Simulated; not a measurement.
# 2H-TiCl2 bilayer (2H stacking) in a perpendicular field, part 2 of 3

What dipole does a perpendicular field induce in the 2H-TiCl2 bilayer (2H stacking), and does the gap follow? A positive field points along +c.

Plane-wave DFT, PBE-D3(BJ), built-in PAW (the session's first sound run).

So far. Step 2 (Relaxing the slab): The lattice constant a goes from 3.377 to 3.236 Å.

## 3. Atoms held, field 0

A sawtooth potential applies the field, turning back in the middle of the vacuum. With the dipole correction the typed value is the field outside the slab. The induced dipole is small, so the SCF threshold is tight.

The cell differs from the one that the last finished run ended in (c 50.437 → 27.415 Å).

The input, input.yaml:

```yaml
crystal:
  lattice:
    - [3.2361173838, 0.0, 0.0]
    - [-1.6180586919, 2.802559864, 0.0]
    - [0.0, 0.0, 27.4146188829]
  atoms:
    - { symbol: Cl, position: [0.3333333333, 0.6666666667, 0.3282919977] }
    - { symbol: Ti, position: [0.0, 0.0, 0.3861574584] }
    - { symbol: Cl, position: [0.3333333333, 0.6666666667, 0.4438341395] }
    - { symbol: Cl, position: [0.0, 0.0, 0.5561658605] }
    - { symbol: Ti, position: [0.3333333333, 0.6666666667, 0.6138425416] }
    - { symbol: Cl, position: [0.0, 0.0, 0.6717080023] }
kpoints:
  mp_grid: { grid: [18, 18, 1] }
  band_path:
    path: [[0, 0, 0], [0.5, 0, 0], [0.33333333, 0.33333333, 0], [0, 0, 0]]
    npoints: 16
hamiltonian:
  xc: pbe
  dispersion: d3bj
scf:
  occupations: { method: fermi_dirac, width: 0.02585 }
  convergence: { dr2_threshold: 1.0e-10 }
efield:
  axis: 3
  dipole_correction: true
  ramp_position: 0.97
  ramp_width: 0.06
  amplitude: 0
output:
  dos: { projected: true, e_range: [-6, 5] }
  bader: true
  write_potential: true
  write_density: true
  volumetric_format: npy
  elf: true
```

Launch:

```sh
dft run input.yaml --threads 4 --pin off --max-ram 6144MiB --backend cpu --events-out ev --progress --plain --runs-dir out
```

Numbers of over 12 decimals in the logs are rounded to 6 here.

What it wrote:

```text
[...]
Crystal: 6 atoms, lattice volume = 248.634 Å³
Basis set: ecut = 420 eV, 4939 PW (Γ)
Bands: 32, of which v1, the nominal top of the filled ones, is band 26 counted from 1 (25 counted from 0)
Symmetry: 6 space group operations
k-points: 37 of 324 (time reversal used)
[...]
SCF iter   1: F=—  HF=-9328.142249 eV  |F-HF|=—  |Δ(HF+E_count)|=         —  Δρ=3.49e-3  dr2=4.15e-2  ethr=1.77e-3  p=0.000 e·Å  D=1.62e-13 V/Å  ΔV_dip=-0.00 eV  dr2_dipole=2.41e-8  V_vac-E_F(+/−)=3.97/3.97 eV  ⟨swp⟩=9.2  Hψ=5720  notcnv=0
efield: sawtooth ramp at fractional position 0.9700 (set: `efield.ramp_position`, or a place that a band, a saddle search or an elastic batch's reference lends), width 0.0600; the density the first Hamiltonian is built on has a dipole p = 0.000 e·Å; the dipole correction subtracts the counter field D = 1.62e-13 V/Å, which shifts the + side's vacuum level by -0.00 eV against the − side's; the planar-averaged density in the ramp window peaks in size at 7.4e-6 e/Å³
[...]
SCF iter   2: F=—  HF=-9328.140406 eV  |F-HF|=—  |Δ(HF+E_count)|=   1.84e-3  Δρ=1.97e-3  dr2=6.96e-3  ethr=7.99e-5  p=-0.000 e·Å  D=-2.78e-5 V/Å  ΔV_dip=0.00 eV  dr2_dipole=1.50e-8  V_vac-E_F(+/−)=3.85/3.85 eV  ⟨swp⟩=2.7  Hψ=2200  notcnv=0  defer=35
[...]
SCF iter  11: F=-9328.141193 eV  HF=-9328.141193 eV  |F-HF|=6.00e-11  |Δ(HF+E_count)|=  2.27e-10  Δρ=1.38e-7  dr2=6.63e-11  ethr=1.00e-12  p=0.000 e·Å  D=4.38e-8 V/Å  ΔV_dip=-0.00 eV  dr2_dipole=8.03e-14  V_vac-E_F(+/−)=3.80/3.80 eV  ⟨swp⟩=7.4  Hψ=3635  notcnv=0
SCF 1 converged in 11 iterations: F = -9328.141193 eV  dr2 = 6.63e-11
[...]
NSCF: frozen V_eff on 49 k-points
efield: sawtooth ramp at fractional position 0.9700 (kept from the solve that this one continues, or follows in the run), width 0.0600; the density the first Hamiltonian is built on has a dipole p = 0.000 e·Å; the dipole correction subtracts the counter field D = 4.38e-8 V/Å, which shifts the + side's vacuum level by -0.00 eV against the − side's; the planar-averaged density in the ramp window peaks in size at 2.2e-6 e/Å³
WARN: The output density's exchange-correlation potential varies sharply where the density is thin. Do not read a vacuum level from v_tot or v_xc, or from such a field of the output density. On a cell that repeats whose density bears no net charge and no dipole along the vacuum's axis use v_es (v_loc + v_h of the components); under efield.dipole_correction with no amplitude use v_es + v_field, which holds any externa [...]
SCF converged after 11 iterations
Free energy (F): -9328.141193 eV
[...]
Internal energy: -9328.141193 eV  (E = F + TS)
E sigma→0 (E₀):  -9328.141193 eV
Fermi energy:    2.259717 eV
Dipole field:    D = -0.000000 V/Å  (p = -0.000000 e·Å, saw-weighted, corrected)
Work function:   Φ+ = 3.7965 eV   Φ− = 3.7965 eV
Levels:          The Fermi level and band energies are counted from a zero that moves with the ramp; work functions are not
[...]
--- Band table (eV; the first three rows and the last of 37) ---
  k-point 0: bands = [... 22 lower, -1.8203, -1.8203, 1.5226, 1.7087, 2.8694, 2.8694, 2.8991, 2.8991, ... 2 higher]
  k-point 1: bands = [... 22 lower, -1.8956, -1.8638, 1.5223, 1.6836, 2.8617, 2.8682, 2.8786, 2.9094, ... 2 higher]
  k-point 2: bands = [... 22 lower, -2.0184, -1.9843, 1.5066, 1.6019, 2.7945, 2.8684, 2.9113, 2.9439, ... 2 higher]
  k-point 36: bands = [... 22 lower, -2.7863, -2.7863, 1.8301, 1.8622, 3.1431, 3.1431, 3.5500, 3.7717, ... 2 higher]
--- Bader charges: 6 sites ---
  site symbol  charge [e]  shift [e]
     0     Cl     -0.6693     0.0004
     1     Ti      1.3397     0.0008
     2     Cl     -0.6704     0.0004
     3     Cl     -0.6704     0.0004
     4     Ti      1.3398     0.0008
     5     Cl     -0.6693     0.0004
  estimated error of the sums over rays = 4.1e-4 e
```

Elapsed: 16 s, on 4 threads of Intel Xeon Platinum 8488C (Sapphire Rapids), shared host; peak memory 0.78 GiB; 61 s of CPU time.

Numbers from this step:

* dipole along the normal: -4.10e-7 e·Å
* gap along the path: 0.8357 eV
* smallest direct gap along the path: 1.161 eV
* ionisation energy, upper face: 4.194 eV
* electron affinity, upper face: 3.358 eV
* gap, the smaller of path and mesh: 0.8357 eV

Running mean over a fixed 2.7 Å (it still follows the layers) of the planar mean; the ramp of the sawtooth is left out. Table of electron's electrostatic potential energy less the Fermi level by z:

z (Å), electron's electrostatic potential energy less the Fermi level (eV) and a bar from the least value:
```
      3.5       3.80 ##############################
      4.0       3.80 ##############################
      4.5       3.80 ##############################
      5.0       3.80 ##############################
      5.5       3.79 ##############################
      6.0       3.78 ##############################
      6.5       3.69 ##############################
      7.0       3.19 #############################
      7.5       1.34 ########################
      8.0      -1.15 ##################
      8.5      -3.07 ##############
      9.0      -5.29 ########
      9.5      -7.76 ##
     10.0      -8.77 
     10.5      -8.34 #
     11.0      -8.64 
     11.5      -8.39 #
     12.0      -6.22 ######
     12.5      -3.82 ############
     13.0      -2.17 ################
     13.5      -0.92 ###################
     14.0      -1.04 ##################
     14.5      -2.43 ###############
     15.0      -4.17 ###########
     15.5      -6.65 #####
     16.0      -8.62 
     16.5      -8.54 #
     17.0      -8.38 #
     17.5      -8.75 
     18.0      -7.39 ###
     18.5      -4.86 #########
     19.0      -2.77 ##############
     19.5      -0.74 ###################
     20.0       1.75 #########################
     20.5       3.33 #############################
     21.0       3.71 ##############################
     21.5       3.78 ##############################
     22.0       3.79 ##############################
     22.5       3.80 ##############################
     23.0       3.80 ##############################
     23.5       3.80 ##############################
     24.0       3.80 ##############################
```

The density of states has structure finer than the step of the table below, so its rows give means over 0.2 eV, whole bins alone (the curve runs from -6 to 0.59 eV). Peaks (eV: height): -5.59: 7.90, -5.01: 22.5, -0.98: 9.35, 0.51: 4.66.

Density of states against energy, zero at the Fermi level of the run, which the smearing sets inside the gap; means over each step:

energy (eV), density of states (states/eV a cell) and a bar:
```
     -5.8        4.8 #########
     -5.6        6.0 ###########
     -5.4        6.0 ############
     -5.2        7.4 ##############
     -5.0       15.7 ##############################
     -4.8       10.5 ####################
     -4.6        9.0 #################
     -4.4        3.3 ######
     -4.2        1.5 ###
     -4.0        0.0 
     -3.8        0.0 
     -3.6        0.0 
     -3.4        0.0 
     -3.2        0.0 
     -3.0        0.0 
     -2.8        0.0 
     -2.6        0.0 
     -2.4        0.0 
     -2.2        0.0 
     -2.0        0.0 
     -1.8        0.0 
     -1.6        0.0 
     -1.4        0.9 ##
     -1.2        4.8 #########
     -1.0        7.2 ##############
     -0.8        4.3 ########
     -0.6        2.0 ####
     -0.4        0.3 #
     -0.2        0.0 
      0.0        0.0 
      0.2        0.0 
      0.4        1.0 ##
```

Projected DOS per atom over height of the atomic layer and energy from the Fermi level. Layers: Cl Ti Cl Cl Ti Cl from below.

Values in states/eV, 22 rows by 6 columns, each cell a mean:
```
0.16 1.43 0.16 0.16 1.43 0.16
0.00 0.00 0.00 0.00 0.00 0.00
0.00 0.00 0.00 0.00 0.00 0.00
0.01 0.23 0.01 0.01 0.23 0.01
0.07 1.50 0.07 0.07 1.50 0.07
0.10 2.92 0.11 0.11 2.92 0.10
0.06 1.16 0.05 0.05 1.16 0.06
0.00 0.00 0.00 0.00 0.00 0.00
0.00 0.00 0.00 0.00 0.00 0.00
0.00 0.00 0.00 0.00 0.00 0.00
0.00 0.00 0.00 0.00 0.00 0.00
0.00 0.00 0.00 0.00 0.00 0.00
0.00 0.00 0.00 0.00 0.00 0.00
0.00 0.00 0.00 0.00 0.00 0.00
0.00 0.00 0.00 0.00 0.00 0.00
0.10 0.02 0.08 0.08 0.02 0.10
0.61 0.16 0.47 0.47 0.16 0.61
2.06 0.42 2.07 2.07 0.42 2.06
3.06 0.59 3.28 3.28 0.59 3.06
1.59 0.44 1.54 1.54 0.44 1.59
1.29 0.34 1.20 1.20 0.34 1.29
1.08 0.24 0.98 0.98 0.24 1.08
```
Columns: height of the atomic layer (Å) from 9 to 18.4 (not evenly spaced); rows upwards: energy from the Fermi level (eV) from -5.96 to 0.61.

Electronic bands along the path, in eV, zero at the Fermi level of the run, which the smearing sets inside the gap:

```csv
point,band 23,band 24,band 25,band 26,band 27,band 28,band 29,band 30
Γ,-4.08,-4.08,-0.74,-0.55,0.61,0.61,0.64,0.64
halfway,-4.58,-4.54,-1.06,-1.01,0.65,0.82,0.90,0.93
M,-4.72,-4.65,-1.39,-1.30,1.45,1.47,1.48,1.50
halfway,-5.03,-5.01,-0.93,-0.86,1.16,1.17,1.47,1.61
K,-5.05,-5.05,-0.43,-0.40,0.88,0.88,1.29,1.51
halfway,-4.79,-4.71,-1.01,-0.97,0.50,0.69,1.13,1.18
Γ,-4.08,-4.08,-0.74,-0.55,0.61,0.61,0.64,0.64
```

ELF in the ca plane at fractional y = 0.667, with atoms of Cl and Ti within 0.2 Å of it. It is the smooth field of the valence electrons, not physical close to the nuclei.

Values, 5 rows by 16 columns, each cell a mean:
```
0.00 0.00 0.00 0.00 0.00 0.01 0.09 0.19 0.16 0.14 0.19 0.06 0.33 0.78 0.47 0.24
0.00 0.00 0.00 0.00 0.00 0.07 0.44 0.59 0.20 0.23 0.60 0.32 0.21 0.67 0.32 0.20
0.00 0.00 0.00 0.00 0.01 0.30 0.83 0.75 0.44 0.51 0.75 0.75 0.05 0.18 0.32 0.47
0.00 0.00 0.00 0.00 0.02 0.35 0.86 0.62 0.48 0.54 0.62 0.80 0.05 0.11 0.41 0.43
0.00 0.00 0.00 0.00 0.01 0.16 0.67 0.79 0.29 0.35 0.80 0.53 0.13 0.49 0.25 0.29
```
Columns run along c (16.0 Å, from fractional 0.07 to 0.65 of the cell), rows up along a (3.2 Å). Atoms in or near the plane, at fractional coordinates: Cl at (0.33, 0.33), Cl at (0.44, 0.33), Ti at (0.61, 0.33).

Valence density in the ca plane at fractional y = 0.667, with atoms of Cl and Ti within 0.2 Å of it. It is the smooth field of the valence electrons, not physical close to the nuclei.

Values in units of 1e0 e/Å³, 5 rows by 16 columns, each cell a mean:
```
0.0 0.0 0.0 0.0 0.0 0.0 0.1 0.1 0.3 0.3 0.1 0.0 0.1 0.5 0.3 0.2
0.0 0.0 0.0 0.0 0.0 0.0 0.1 0.4 0.3 0.3 0.4 0.1 0.1 0.4 0.3 0.3
0.0 0.0 0.0 0.0 0.0 0.0 0.7 1.4 0.4 0.5 1.4 0.6 0.0 0.1 1.5 4.2
0.0 0.0 0.0 0.0 0.0 0.0 0.9 1.2 0.5 0.6 1.3 0.7 0.0 0.1 2.4 6.2
0.0 0.0 0.0 0.0 0.0 0.0 0.3 0.9 0.3 0.3 0.9 0.2 0.1 0.3 0.5 1.0
```
Columns run along c (16.0 Å, from fractional 0.07 to 0.65 of the cell), rows up along a (3.2 Å). Atoms in or near the plane, at fractional coordinates: Cl at (0.33, 0.33), Cl at (0.44, 0.33), Ti at (0.61, 0.33).

Electrostatic potential energy in the ca plane at fractional y = 0.667, with atoms of Cl and Ti within 0.2 Å of it. With pseudopotentials it is smooth inside the atoms' cores, unlike the true potential.

Ten even steps from '0' (-44 eV) to '9' (6 eV), each cell a mean:
```
99999999999999999999998767889999999987888889
99999999999999999999998767889999999987889999
99999999999999999998888878888899999998888778
99999999999999999963258888863368999999874335
99999999999999999830006898710027999999852112
99999999999999999820006898710017999999852112
99999999999999999962137888851258999999874224
99999999999999999998788888887789999998887667
```
Columns run along c (16.0 Å, from fractional 0.07 to 0.65 of the cell; values clipped at the 3rd and 97th percentile), rows up along a (3.2 Å). Atoms in or near the plane, at fractional coordinates: Cl at (0.33, 0.33), Cl at (0.44, 0.33), Ti at (0.61, 0.33).

The gap is 0.84 eV, with the valence edge 4.19 eV and the conduction edge 3.36 eV under the upper vacuum level.

## 4. Single point, field 0.1 V/Å

input.yaml: that of step 3 with these lines changed.

```diff
@@ -28,6 +28,4 @@
   ramp_width: 0.06
-  amplitude: 0
+  amplitude: 0.1
 output:
-  dos: { projected: true, e_range: [-6, 5] }
-  bader: true
   write_potential: true
@@ -35,2 +33 @@
   volumetric_format: npy
-  elf: true
```

What it wrote:

```text
[...]
Crystal: 6 atoms, lattice volume = 248.634 Å³
Basis set: ecut = 420 eV, 4939 PW (Γ)
Bands: 32, of which v1, the nominal top of the filled ones, is band 26 counted from 1 (25 counted from 0)
Symmetry: 6 space group operations
k-points: 37 of 324 (time reversal used)
[...]
k-point 0: bands = [... 22 lower, -1.7547, -1.7547, 1.4940, 1.7367, 2.8053, 2.8053, 2.9625, 2.9625, ... 2 higher]
  k-point 1: bands = [... 22 lower, -1.8545, -1.7985, 1.4907, 1.7145, 2.7872, 2.8150, 2.9421, 2.9723, ... 2 higher]
  k-point 2: bands = [... 22 lower, -2.0792, -1.9192, 1.4632, 1.6446, 2.7454, 2.8485, 2.9155, 3.0061, ... 2 higher]
  k-point 36: bands = [... 22 lower, -2.8611, -2.7107, 1.7672, 1.9245, 3.0657, 3.2198, 3.5256, 3.7954, ... 2 higher]
[key lines of the parts left out:]
SCF converged after 13 iterations
Free energy (F): -9328.143536 eV
Fermi energy:    2.272014 eV
Dipole field:    D = 0.034114 V/Å  (p = 0.046875 e·Å, saw-weighted, corrected)
```

Run time: 9.1 s. Hardware: 4 threads; peak memory 0.74 GiB.

The dipole is 0.0469 e·Å, and the gap 0.745 eV.

## 5. Single point, field -0.1 V/Å

input.yaml: that of step 4 with these lines changed.

```diff
@@ -28,3 +28,3 @@
   ramp_width: 0.06
-  amplitude: 0.1
+  amplitude: -0.1
 output:
```

What it wrote:

```text
[...]
Crystal: 6 atoms, lattice volume = 248.634 Å³
Basis set: ecut = 420 eV, 4939 PW (Γ)
Bands: 32, of which v1, the nominal top of the filled ones, is band 26 counted from 1 (25 counted from 0)
Symmetry: 6 space group operations
k-points: 37 of 324 (time reversal used)
[...]
k-point 0: bands = [... 22 lower, -1.7547, -1.7547, 1.4940, 1.7367, 2.8053, 2.8053, 2.9625, 2.9625, ... 2 higher]
  k-point 1: bands = [... 22 lower, -1.8545, -1.7985, 1.4907, 1.7145, 2.7872, 2.8150, 2.9421, 2.9723, ... 2 higher]
  k-point 2: bands = [... 22 lower, -2.0792, -1.9192, 1.4632, 1.6446, 2.7454, 2.8485, 2.9155, 3.0061, ... 2 higher]
  k-point 36: bands = [... 22 lower, -2.8611, -2.7107, 1.7672, 1.9245, 3.0657, 3.2198, 3.5256, 3.7954, ... 2 higher]
[key lines of the parts left out:]
SCF converged after 13 iterations
Free energy (F): -9328.143536 eV
Fermi energy:    2.272014 eV
Dipole field:    D = -0.034114 V/Å  (p = -0.046875 e·Å, saw-weighted, corrected)
```

The job ended after 9 s (4 threads; peak memory 0.74 GiB).

The dipole is -0.0469 e·Å, and the gap 0.745 eV.

## 6. Atoms held, field 0.5 V/Å

input.yaml: that of step 5 with these lines changed.

```diff
@@ -28,3 +28,3 @@
   ramp_width: 0.06
-  amplitude: -0.1
+  amplitude: 0.5
 output:
```

What it wrote:

```text
[...]
Crystal: 6 atoms, lattice volume = 248.634 Å³
Basis set: ecut = 420 eV, 4939 PW (Γ)
Bands: 32, of which v1, the nominal top of the filled ones, is band 26 counted from 1 (25 counted from 0)
Symmetry: 6 space group operations
k-points: 37 of 324 (time reversal used)
[...]
k-point 0: bands = [... 22 lower, -1.4618, -1.4618, 1.2332, 1.9791, 2.5187, 2.5187, 2.8130, 2.8130, ... 2 higher]
  k-point 1: bands = [... 22 lower, -1.5634, -1.5037, 1.2247, 1.9613, 2.4981, 2.5286, 2.8082, 2.8540, ... 2 higher]
  k-point 2: bands = [... 22 lower, -1.8324, -1.6165, 1.1844, 1.9035, 2.4598, 2.5624, 2.8139, 2.9652, ... 2 higher]
  k-point 36: bands = [... 22 lower, -3.1177, -2.4300, 1.4816, 2.1928, 2.7790, 3.2787, 3.4897, 3.6167, ... 2 higher]
[key lines of the parts left out:]
SCF converged after 14 iterations
Free energy (F): -9328.200105 eV
Fermi energy:    2.271653 eV
Dipole field:    D = 0.173020 V/Å  (p = 0.237737 e·Å, saw-weighted, corrected)
```

It took 9.6 s on 4 threads; peak memory 0.73 GiB; 37 s of CPU time.

The dipole is 0.238 e·Å, and the gap 0.212 eV.

## 7. Atoms held, field -0.3 V/Å

input.yaml: that of step 6 with these lines changed.

```diff
@@ -28,4 +28,6 @@
   ramp_width: 0.06
-  amplitude: 0.5
+  amplitude: -0.3
 output:
+  dos: { projected: true, e_range: [-6, 5] }
+  bader: true
   write_potential: true
@@ -33 +35,2 @@
   volumetric_format: npy
+  elf: true
```

What it wrote:

```text
[...]
Crystal: 6 atoms, lattice volume = 248.634 Å³
Basis set: ecut = 420 eV, 4939 PW (Γ)
Bands: 32, of which v1, the nominal top of the filled ones, is band 26 counted from 1 (25 counted from 0)
Symmetry: 6 space group operations
k-points: 37 of 324 (time reversal used)
[...]
k-point 36: bands = [... 22 lower, -3.0033, -2.5608, 1.6152, 2.0710, 2.9127, 3.3676, 3.4049, 3.7509, ... 2 higher]
--- Bader charges: 6 sites ---
  site symbol  charge [e]  shift [e]
     0     Cl     -0.6589     0.0004
     1     Ti      1.3403     0.0008
     2     Cl     -0.6777     0.0004
     3     Cl     -0.6632     0.0004
     4     Ti      1.3393     0.0008
     5     Cl     -0.6798     0.0004
  estimated error of the sums over rays = 4.5e-4 e
[key lines of the parts left out:]
SCF converged after 13 iterations
Free energy (F): -9328.162314 eV
Fermi energy:    2.278038 eV
Dipole field:    D = -0.102659 V/Å  (p = -0.141058 e·Å, saw-weighted, corrected)
```

It took 16 s on 4 threads; peak memory 0.74 GiB.

The dipole is -0.141 e·Å, and the gap 0.467 eV.

## 8. Response, atoms held

This step: plane-wave DFT, PBE-D3(BJ), built-in PAW; response to a field along the normal, atoms held.

The dipoles give the slope, and the difference of two potentials shows where the field is screened.

Numbers from this step:

- equivalent conductor thickness p/(ε₀AE): 9.352 Å
- distance between the outer atoms: 9.415 Å

The dipole of the cell by applied field:

```csv
applied field (V/Å),dipole of the cell (e·Å)
-0.300,-0.141
-0.100,-0.0469
0.000,-4.1e-7
0.100,0.0469
0.500,0.238
```

Local field over the applied field, running mean. From the potentials at -0.1 and 0.1 V/Å; running mean over 2.5 Å. Table of local field over applied field by z:

z (Å), local field over applied field and a bar from the least value:
```
        5      0.998 ##############################
        6      0.981 #############################
        7      0.862 #########################
        8      0.547 ###############
        9      0.237 ####
       10      0.125 
       11      0.120 
       12      0.185 ##
       13      0.385 #########
       14      0.440 ###########
       15      0.262 #####
       16      0.127 
       17      0.119 
       18      0.163 ##
       19      0.402 ##########
       20      0.747 #####################
       21      0.955 ############################
       22      0.995 ##############################
       23      0.999 ##############################
```

Electrons, planar mean, per unit field. The induced electron density by z:

```csv
z (Å),induced electron density (e/Å³ per V/Å)
4.5,3.2e-6
5.0,9.0e-6
5.5,2.7e-5
6.0,8.0e-5
6.5,2.4e-4
7.0,7.0e-4
7.5,0.00187
8.0,0.00357
8.5,0.00263
9.0,0.00127
9.5,-3.7e-4
10.0,-8.8e-4
10.5,2.8e-4
11.0,2.4e-4
11.5,8.4e-4
12.0,-7.2e-4
12.5,-0.00187
13.0,-0.00310
13.5,-0.00114
14.0,0.00159
14.5,0.00307
15.0,0.00164
15.5,4.9e-4
16.0,-0.00104
16.5,-5.4e-5
17.0,-3.4e-4
17.5,0.00108
18.0,1.8e-5
18.5,-0.00143
19.0,-0.00303
19.5,-0.00332
20.0,-0.00160
20.5,-5.9e-4
21.0,-2.0e-4
21.5,-6.7e-5
22.0,-2.2e-5
22.5,-7.6e-6
23.0,-2.7e-6
```

The smaller of the gaps on the path and on the k-mesh, counted as 0 under 0.03 eV. Table of gap by applied field:

```csv
applied field (V/Å),gap (eV)
-0.300,0.467
-0.100,0.745
0.000,0.836
0.100,0.745
0.500,0.212
```

By hand: between -0.1 and 0.1 V/Å the dipole changes by 0.09375 e·Å, a slope of 0.4687 e·Å²/V. A perfect conductor of thickness t has p = ε₀AEt, so t = 180.95 × 0.4687 / 9.069 = 9.35 Å (e/ε₀ = 180.95 V·Å, A in Å²).

The induced dipole is that of a conductor 9.35 Å thick.

(Part 2 of 3 ends here.)

[Logs are printed without paths, hosts, clocks, repeated set-up lines and the standing remarks that a program may print on its own settings, such as how far it seeks lower states.]

[Hosts, paths, dates, database ids (printed as entryN), source tags and the programs' standing remarks are cut or masked in the printed files.]

[Maps of the electrostatic potential energy from the program leave out the sawtooth potential of an applied field or a dipole correction, so their vacuum need not be flat; planar profiles and work functions include it.]

[The density of states shown here was stored with 400 of the rows of the run's finer table, so its peaks can read low, often by over a quarter, or be missed, and its means over a window can be off by a tenth or more.]
